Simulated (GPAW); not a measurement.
# Work function of CO/Ru(0001) at several levels

How far do functional and basis move the work function of CO/Ru(0001)?

Program: GPAW 26.7.0. Level of theory: GPAW, PAW setups; slab in vacuum, relaxation, in the first sound run; inputs show where later runs differ. Results are calculated unless marked as measured.

This is a report of a sequence of runs, with most program output left out.

## Step 1: Starting point

The cell holds 6 atoms: 4 Ru, 1 C and 1 O. Its edges and angles: a = 2.700 Å, b = 2.700 Å, c = 23.338 Å, α = 90.0°, β = 90.0°, γ = 60.0°. Vacuum lies along c.

## Step 2: Relaxing the atoms

The atoms are relaxed first, since the surface dipole, and with it the work function, follows the positions of the outer layers. The lowest 2 atoms are held at bulk positions and keep their forces.

run.py

```python
import json
import numpy as np
from ase import Atoms
from ase.constraints import FixAtoms
from ase.optimize import BFGS
from gpaw import GPAW, PW

slab = Atoms(
    ['Ru', 'Ru', 'Ru', 'Ru', 'C', 'O'],
    positions=[
        [2.70000, 1.55885, 7.00000],
        [0.00000, 0.00000, 9.13840],
        [2.70000, 1.55885, 11.27680],
        [0.00000, 0.00000, 13.41520],
        [1.35000, 0.00000, 15.17756],
        [1.35000, 0.00000, 16.33756]],
    cell=[[2.7, 0.0, 0.0], [1.35, 2.33827, 0.0], [0.0, 0.0, 23.33756]],
    pbc=[True, True, False])

slab.calc = GPAW(mode=PW(500), xc='PBE', kpts={'size': (13, 13, 1), 'gamma': True},
                 occupations={'name': 'fermi-dirac', 'width': 0.1}, nbands='160%',
                 convergence={'density': 1e-05}, maxiter=200,
                 poissonsolver={'dipolelayer': 'xy'},
                 symmetry={'tolerance': 1e-3, 'extra_ids': [1, 1, 0, 0, 0, 0]}, txt='slab.txt')
result = {}
slab.set_constraint(FixAtoms([0, 1]))
path = []
opt = BFGS(slab, maxstep=0.2)
opt.attach(lambda: path.append((slab.get_potential_energy(), slab.positions.tolist(), slab.get_forces().tolist())))
result['relaxed'] = bool(opt.run(fmax=0.03, steps=40))
result['path'] = path
energy = slab.get_potential_energy()
fermi = slab.calc.get_fermi_level()
v = slab.calc.get_electrostatic_potential().mean((0, 1)) - fermi
n = slab.calc.get_pseudo_density().mean((0, 1))
L = slab.cell[2, 2]
z = np.arange(len(v)) * L / len(v)
low, high = slab.positions[:, 2].min(), slab.positions[:, 2].max()
below, above = np.interp([low - 4.8, high + 4.8], z, v)
slopes = [np.interp(x, z, np.gradient(v, z)) for x in (low - 4.8, high + 4.8)]
eps = np.array([[slab.calc.get_eigenvalues(k, s) for k in range(len(slab.calc.get_ibz_k_points()))]
                for s in range(slab.calc.get_number_of_spins())]) - fermi
top, bottom = eps[eps < 0].max(), eps[eps > 0].min()
dipole = slab.get_dipole_moment()[2]
print(f'energy {energy:.4f} eV, Fermi level {fermi:.4f} eV, dipole {dipole:.5f} e A')
print(f'potential 4.8 A off the faces, from the Fermi level: lower {below:.4f} eV, upper {above:.4f} eV')
print(f'slope of the potential there: lower {slopes[0]:.5f}, upper {slopes[1]:.5f} eV/A')
print(f'nearest levels on the mesh: {top:.4f} and {bottom:.4f} eV')
print('magnetic moment', round(slab.get_magnetic_moment(), 3))
result.update(energy=energy, fermi=fermi, dipole=dipole, below=below, above=above, slopes=slopes, edges=[top, bottom],
              z=z.tolist(), v=v.tolist(), n=n.tolist(), positions=slab.positions.tolist(),
              forces=slab.get_forces(apply_constraint=False).tolist(), moments=slab.get_magnetic_moments().tolist())
json.dump(result, open('result.json', 'w'))
```

Command:

```bash
> OMP_NUM_THREADS=1 OPENBLAS_NUM_THREADS=1 python run.py
```

The job ended after 85 min (1 thread of Arm Neoverse V1, shared host; peak memory 0.41 GiB).

This run has no spin polarisation, although Ru can carry a moment.

Step by step:

```tsv
step	energy less that of the first step (eV)	largest force (eV/Å)
1	0.0000	2.0301
2	-0.0636	2.5513
3	-0.1852	1.4349
4	-0.2007	0.2621
5	-0.2023	0.1881
6	-0.2061	0.1862
7	-0.2082	0.1524
8	-0.2095	0.1996
9	-0.2110	0.2036
10	-0.2133	0.1681
11	-0.2159	0.1424
12	-0.2172	0.0772
13	-0.2175	0.0652
14	-0.2176	0.0483
15	-0.2177	0.0269
```

The atoms that moved most (Å):

```tsv
atom	dx	dy	dz	length
C5	0.000	0.021	-0.128	0.129
O6	0.000	-0.001	-0.119	0.119
Ru4	0.000	0.050	0.063	0.080
Ru3	0.000	0.007	-0.022	0.023
```

Final coordinates:

```xyz
6
Lattice="2.7000 0.0000 0.0000 1.3500 2.3383 0.0000 0.0000 0.0000 23.3376" Properties=species:S:1:pos:R:3
Ru    2.7000    1.5589    7.0000
Ru    0.0000    0.0000    9.1384
Ru    2.7000    1.5662   11.2547
Ru    0.0000    0.0496   13.4778
C     1.3500    0.0210   15.0500
O     1.3500   -0.0012   16.2184
```

This step gave:

- dipole along the normal: -0.08330 e·Å
- levels nearest the Fermi level on the mesh: -0.01319, 0.006894 eV from the Fermi level
- upper work function: 7.392 eV
- lower work function: 5.018 eV

The electrostatic potential energy of an electron (without an applied field's), less the Fermi level, planar mean oscillates, so the rows of the table below give means over windows of 2.1 Å about each position, cut where the curve ends. Its maxima inside the range that stand out by 2 % of the span (Å: eV): 8.0: -1.88, 10.2: -2.24, 12.4: -1.24, 14.5: -3.86, 15.7: -1.49, 20.0: 7.39. Its minima: 7.0: -28.0, 9.1: -28.5, 11.3: -28.1, 13.4: -28.4, 15.0: -14.2, 16.2: -10.7.

Electrostatic potential energy of an electron (without an applied field's), less the Fermi level, planar mean against z; means over each step:

```tsv
z (Å)	electrostatic potential energy of an electron (without an applied field's), less the Fermi level, planar mean (eV)
1.05	5.13
3.15	5.01
5.25	2.96
7.35	-13.4
9.45	-13.9
11.55	-13.4
13.65	-14.2
15.75	-6.28
17.85	7.05
19.95	7.39
22.05	7.37
```

The pseudo valence density, planar mean oscillates, so the rows of the table below give means over windows of 2.24 Å about each position, cut where the curve ends. Its maxima inside the range that stand out by 2 % of the span (Å: e/Å³): 6.9: 2.57, 9.1: 2.68, 11.2: 2.64, 13.4: 2.66, 16.2: 1.06. Its minima: 8.0: 0.375, 10.3: 0.388, 12.3: 0.326, 15.1: 0.476.

Table of pseudo valence density, planar mean by z; means over each step:

```tsv
z (Å)	pseudo valence density, planar mean (e/Å³)
1.12	0
3.36	6.8e-4
5.60	0.276
7.84	1.22
10.08	1.27
12.32	1.15
14.56	0.890
16.80	0.425
19.04	3.0e-4
21.28	0
```

The relaxation lowered the energy of the cell by 0.218 eV (energies extrapolated to zero smearing; the optimiser's log prints free energies). The largest force left on a free atom is 0.027 eV/Å.

## Step 3: Plane waves, PBE

The work function is the vacuum plateau of the electrostatic potential less the Fermi level; a dipole layer lets the two faces have plateaus of their own.

This step: GPAW, PAW setups; slab in vacuum (GPAW 26.7.0).

Edit run.py of step 2 so:

```diff
@@ -3,4 +3,2 @@
 from ase import Atoms
-from ase.constraints import FixAtoms
-from ase.optimize import BFGS
 from gpaw import GPAW, PW
@@ -12,6 +10,6 @@
         [0.00000, 0.00000, 9.13840],
-        [2.70000, 1.55885, 11.27680],
-        [0.00000, 0.00000, 13.41520],
-        [1.35000, 0.00000, 15.17756],
-        [1.35000, 0.00000, 16.33756]],
+        [2.70000, 1.56624, 11.25471],
+        [0.00000, 0.04959, 13.47784],
+        [1.35000, 0.02100, 15.04997],
+        [1.35000, -0.00125, 16.21841]],
     cell=[[2.7, 0.0, 0.0], [1.35, 2.33827, 0.0], [0.0, 0.0, 23.33756]],
@@ -23,10 +21,4 @@
                  poissonsolver={'dipolelayer': 'xy'},
-                 symmetry={'tolerance': 1e-3, 'extra_ids': [1, 1, 0, 0, 0, 0]}, txt='slab.txt')
+                 symmetry={'tolerance': 1e-3}, txt='slab.txt')
 result = {}
-slab.set_constraint(FixAtoms([0, 1]))
-path = []
-opt = BFGS(slab, maxstep=0.2)
-opt.attach(lambda: path.append((slab.get_potential_energy(), slab.positions.tolist(), slab.get_forces().tolist())))
-result['relaxed'] = bool(opt.run(fmax=0.03, steps=40))
-result['path'] = path
 energy = slab.get_potential_energy()
```

The job ended after 7.3 min (1 thread; peak memory 0.4 GiB).

Numbers from this step:

```
dipole along the normal                    : -0.08354 e·Å
levels nearest the Fermi level on the mesh : -0.01319, 0.006877 eV from the Fermi level
```

The electrostatic potential energy of an electron (without an applied field's), less the Fermi level, planar mean oscillates, so the rows of the table below give means over windows of 2.1 Å about each position, cut where the curve ends. Its maxima inside the range that stand out by 2 % of the span (Å: eV): 8.0: -1.88, 10.2: -2.24, 12.4: -1.24, 14.5: -3.86, 15.7: -1.49, 19.6: 7.39. Its minima: 7.0: -28.0, 9.1: -28.5, 11.3: -28.1, 13.4: -28.4, 15.0: -14.2, 16.2: -10.7.

Table of electrostatic potential energy of an electron (without an applied field's), less the Fermi level, planar mean by z; means over each step:

z (Å), electrostatic potential energy of an electron (without an applied field's), less the Fermi level, planar mean (eV) and a bar from the least value:
```
     1.05        5.1 ###########################
     3.15        5.0 ###########################
     5.25        3.0 ########################
     7.35      -13.4 #
     9.45      -13.9 
    11.55      -13.4 #
    13.65      -14.2 
    15.75       -6.3 ###########
    17.85        7.0 ##############################
    19.95        7.4 ##############################
    22.05        7.4 ##############################
```

The pseudo valence density, planar mean oscillates, so the rows of the table below give means over windows of 2.24 Å about each position, cut where the curve ends. Its maxima inside the range that stand out by 2 % of the span (Å: e/Å³): 6.9: 2.57, 9.1: 2.68, 11.2: 2.64, 13.4: 2.66, 16.2: 1.06. Its minima: 8.0: 0.375, 10.3: 0.388, 12.3: 0.326, 15.1: 0.476.

The pseudo valence density, planar mean by z; means over each step:

z (Å), pseudo valence density, planar mean (e/Å³) and a bar:
```
     1.12       0.00 
     3.36       0.00 
     5.60       0.28 #######
     7.84       1.22 #############################
    10.08       1.27 ##############################
    12.32       1.15 ###########################
    14.56       0.89 #####################
    16.80       0.42 ##########
    19.04       0.00 
    21.28       0.00
```

Force by atom:

```tsv
atom	x (eV/Å)	y (eV/Å)	z (eV/Å)	size
Ru1	0.000	0.031	0.564	0.565
Ru2	0.000	-0.075	-0.537	0.542
Ru3	0.000	0.019	0.013	0.023
Ru4	0.000	0.004	0.027	0.027
C5	0.000	0.002	-0.020	0.021
O6	0.000	0.018	-0.011	0.021
```

The potential is flat to 0.002 eV/Å where it is read, so the vacuum is wide enough.

## Step 4: Self-consistent run: xc = "LDA"

The same geometry under LDA, to see how far the functional moves the levels against the vacuum.

Edit run.py of step 3 so:

```diff
@@ -17,3 +17,3 @@
 
-slab.calc = GPAW(mode=PW(500), xc='PBE', kpts={'size': (13, 13, 1), 'gamma': True},
+slab.calc = GPAW(mode=PW(500), xc='LDA', kpts={'size': (13, 13, 1), 'gamma': True},
                  occupations={'name': 'fermi-dirac', 'width': 0.1}, nbands='160%',
```

It took 6.8 min on 1 thread; peak memory 0.4 GiB.

This step gave:

```yaml
dipole_along_the_normal: -0.08427 e·Å
levels_nearest_the_fermi_level_on_the_mesh: -0.008250, 0.001824 eV from the Fermi level
upper_work_function: 7.772 eV
lower_work_function: 5.377 eV
```

The electrostatic potential energy of an electron (without an applied field's), less the Fermi level, planar mean oscillates, so the rows of the table below give means over windows of 2.1 Å about each position, cut where the curve ends. Its maxima inside the range that stand out by 2 % of the span (Å: eV): 8.0: -1.53, 10.2: -1.89, 12.4: -0.898, 14.5: -3.58, 15.7: -1.20, 19.6: 7.77. Its minima: 7.0: -27.8, 9.1: -28.3, 11.3: -27.9, 13.4: -28.1, 15.0: -13.9, 16.2: -10.4.

The electrostatic potential energy of an electron (without an applied field's), less the Fermi level, planar mean by z; means over each step:

z (Å), electrostatic potential energy of an electron (without an applied field's), less the Fermi level, planar mean (eV) and a bar from the least value:
```
     1.05        5.5 ###########################
     3.15        5.4 ###########################
     5.25        3.3 ########################
     7.35      -13.1 #
     9.45      -13.6 #
    11.55      -13.2 #
    13.65      -14.0 
    15.75       -6.0 ###########
    17.85        7.4 ##############################
    19.95        7.8 ##############################
    22.05        7.8 ##############################
```

The pseudo valence density, planar mean oscillates, so the rows of the table below give means over windows of 2.24 Å about each position, cut where the curve ends. Its maxima inside the range that stand out by 2 % of the span (Å: e/Å³): 6.9: 2.57, 9.1: 2.68, 11.2: 2.64, 13.4: 2.66, 16.2: 1.06. Its minima: 8.0: 0.377, 10.3: 0.390, 12.3: 0.327, 15.1: 0.478.

Pseudo valence density, planar mean against z; means over each step:

z (Å), pseudo valence density, planar mean (e/Å³) and a bar:
```
     1.12       0.00 
     3.36       0.00 
     5.60       0.28 #######
     7.84       1.22 #############################
    10.08       1.27 ##############################
    12.32       1.15 ###########################
    14.56       0.89 #####################
    16.80       0.42 ##########
    19.04       0.00 
    21.28       0.00
```

Force by atom:

```tsv
atom	x (eV/Å)	y (eV/Å)	z (eV/Å)	size
Ru1	0.00	0.03	1.29	1.29
Ru2	0.00	-0.07	-0.52	0.52
Ru3	0.00	0.01	-0.11	0.11
Ru4	0.00	0.01	0.10	0.10
C5	0.00	-0.01	0.11	0.11
O6	0.00	0.03	-0.85	0.85
```

The upper face's work function is 7.772 eV, against 7.392 eV in the first plane-wave PBE run at this geometry.

## Step 5: Self-consistent run: xc = "vdW-DF2"

The same geometry under vdW-DF2, to see how far the functional moves the levels against the vacuum (the van der Waals functionals take revPBE setups).

Edit run.py of step 4 so:

```diff
@@ -17,3 +17,3 @@
 
-slab.calc = GPAW(mode=PW(500), xc='LDA', kpts={'size': (13, 13, 1), 'gamma': True},
+slab.calc = GPAW(mode=PW(500), xc='vdW-DF2', kpts={'size': (13, 13, 1), 'gamma': True},
                  occupations={'name': 'fermi-dirac', 'width': 0.1}, nbands='160%',
```

It took 8.6 min on 1 thread; peak memory 0.53 GiB.

This step gave:

```yaml
dipole_along_the_normal: -0.09036 e·Å
levels_nearest_the_fermi_level_on_the_mesh: -0.03243, 0.01083 eV from the Fermi level
upper_work_function: 7.906 eV
lower_work_function: 5.336 eV
```

The electrostatic potential energy of an electron (without an applied field's), less the Fermi level, planar mean by z:

```tsv
z (Å)	electrostatic potential energy of an electron (without an applied field's), less the Fermi level, planar mean (eV)
0.0	6.62
0.5	5.34
1.0	5.34
1.5	5.34
2.0	5.34
2.5	5.33
3.0	5.33
3.5	5.32
4.0	5.28
4.5	5.17
5.0	4.81
5.5	3.68
6.0	-0.110
6.5	-12.9
7.0	-28.0
7.5	-13.3
8.0	-2.41
8.5	-8.77
9.0	-26.7
9.5	-19.2
10.0	-3.97
10.5	-5.80
11.0	-23.2
11.5	-23.4
12.0	-5.74
12.5	-2.10
13.0	-14.2
13.5	-28.3
14.0	-13.0
14.5	-4.16
15.0	-13.8
15.5	-3.26
16.0	-6.64
16.5	-2.37
17.0	6.53
17.5	7.72
18.0	7.88
18.5	7.90
19.0	7.91
19.5	7.91
20.0	7.91
20.5	7.91
21.0	7.91
21.5	7.91
22.0	7.91
22.5	7.91
23.0	7.71
```

The upper face's work function is 7.906 eV, against 7.392 eV in the first plane-wave PBE run at this geometry.

## Step 6: Self-consistent run: xc = "revPBE"

The same geometry under revPBE, to see how far the functional moves the levels against the vacuum.

Edit run.py of step 5 so:

```diff
@@ -17,3 +17,3 @@
 
-slab.calc = GPAW(mode=PW(500), xc='vdW-DF2', kpts={'size': (13, 13, 1), 'gamma': True},
+slab.calc = GPAW(mode=PW(500), xc='revPBE', kpts={'size': (13, 13, 1), 'gamma': True},
                  occupations={'name': 'fermi-dirac', 'width': 0.1}, nbands='160%',
```

Elapsed: 7.2 min, on 1 thread; peak memory 0.4 GiB.

Numbers from this step:

```yaml
dipole_along_the_normal: -0.08346 e·Å
levels_nearest_the_fermi_level_on_the_mesh: -0.01525, 0.008490 eV from the Fermi level
upper_work_function: 7.247 eV
lower_work_function: 4.875 eV
```

The upper face's work function is 7.247 eV, against 7.392 eV in the first plane-wave PBE run at this geometry.

## Step 7: Self-consistent run: xc = "RPBE"

The same geometry under RPBE, to see how far the functional moves the levels against the vacuum.

Edit run.py of step 6 so:

```diff
@@ -17,3 +17,3 @@
 
-slab.calc = GPAW(mode=PW(500), xc='revPBE', kpts={'size': (13, 13, 1), 'gamma': True},
+slab.calc = GPAW(mode=PW(500), xc='RPBE', kpts={'size': (13, 13, 1), 'gamma': True},
                  occupations={'name': 'fermi-dirac', 'width': 0.1}, nbands='160%',
```

Run time: 7 min. Hardware: 1 thread; peak memory 0.4 GiB.

This step gave:

| Property | Result |
| --- | --- |
| dipole along the normal | -0.08401 e·Å |
| levels nearest the Fermi level on the mesh | -0.01595, 0.009197 eV from the Fermi level |
| upper work function | 7.238 eV |
| lower work function | 4.850 eV |

The electrostatic potential energy of an electron (without an applied field's), less the Fermi level, planar mean oscillates, so the rows of the table below give means over windows of 2.1 Å about each position, cut where the curve ends. Its maxima inside the range that stand out by 2 % of the span (Å: eV): 8.0: -1.97, 10.2: -2.33, 12.4: -1.33, 14.5: -3.96, 15.7: -1.62, 19.6: 7.24. Its minima: 7.0: -28.0, 9.1: -28.5, 11.3: -28.2, 13.4: -28.4, 15.0: -14.3, 16.2: -10.8.

Electrostatic potential energy of an electron (without an applied field's), less the Fermi level, planar mean against z; means over each step:

```tsv
z (Å)	electrostatic potential energy of an electron (without an applied field's), less the Fermi level, planar mean (eV)
1.05	4.96
3.15	4.84
5.25	2.81
7.35	-13.5
9.45	-14.0
11.55	-13.5
13.65	-14.3
15.75	-6.41
17.85	6.89
19.95	7.24
22.05	7.22
```

The upper face's work function is 7.238 eV, against 7.392 eV in the first plane-wave PBE run at this geometry.

## Step 8: OptPBE vdW: xc = "optPBE-vdW"

The same geometry under optPBE-vdW, to see how far the functional moves the levels against the vacuum (the van der Waals functionals take revPBE setups).

Edit run.py of step 7 so:

```diff
@@ -17,3 +17,3 @@
 
-slab.calc = GPAW(mode=PW(500), xc='RPBE', kpts={'size': (13, 13, 1), 'gamma': True},
+slab.calc = GPAW(mode=PW(500), xc='optPBE-vdW', kpts={'size': (13, 13, 1), 'gamma': True},
                  occupations={'name': 'fermi-dirac', 'width': 0.1}, nbands='160%',
```

Elapsed: 7.6 min, on 1 thread; peak memory 0.53 GiB.

This step gave:

- dipole along the normal: -0.08631 e·Å
- levels nearest the Fermi level on the mesh: -0.02477, 0.008779 eV from the Fermi level
- upper work function: 7.645 eV
- lower work function: 5.192 eV

The upper face's work function is 7.645 eV, against 7.392 eV in the first plane-wave PBE run at this geometry.

(Continued in part 2 of 2.)

[Logs are printed without paths, hosts, clocks, repeated set-up lines and the standing remarks that a program may print on its own settings, such as how far it seeks lower states.]

[Hosts, paths, dates, database ids (printed as entryN), source tags and the programs' standing remarks are cut or masked in the printed files.]
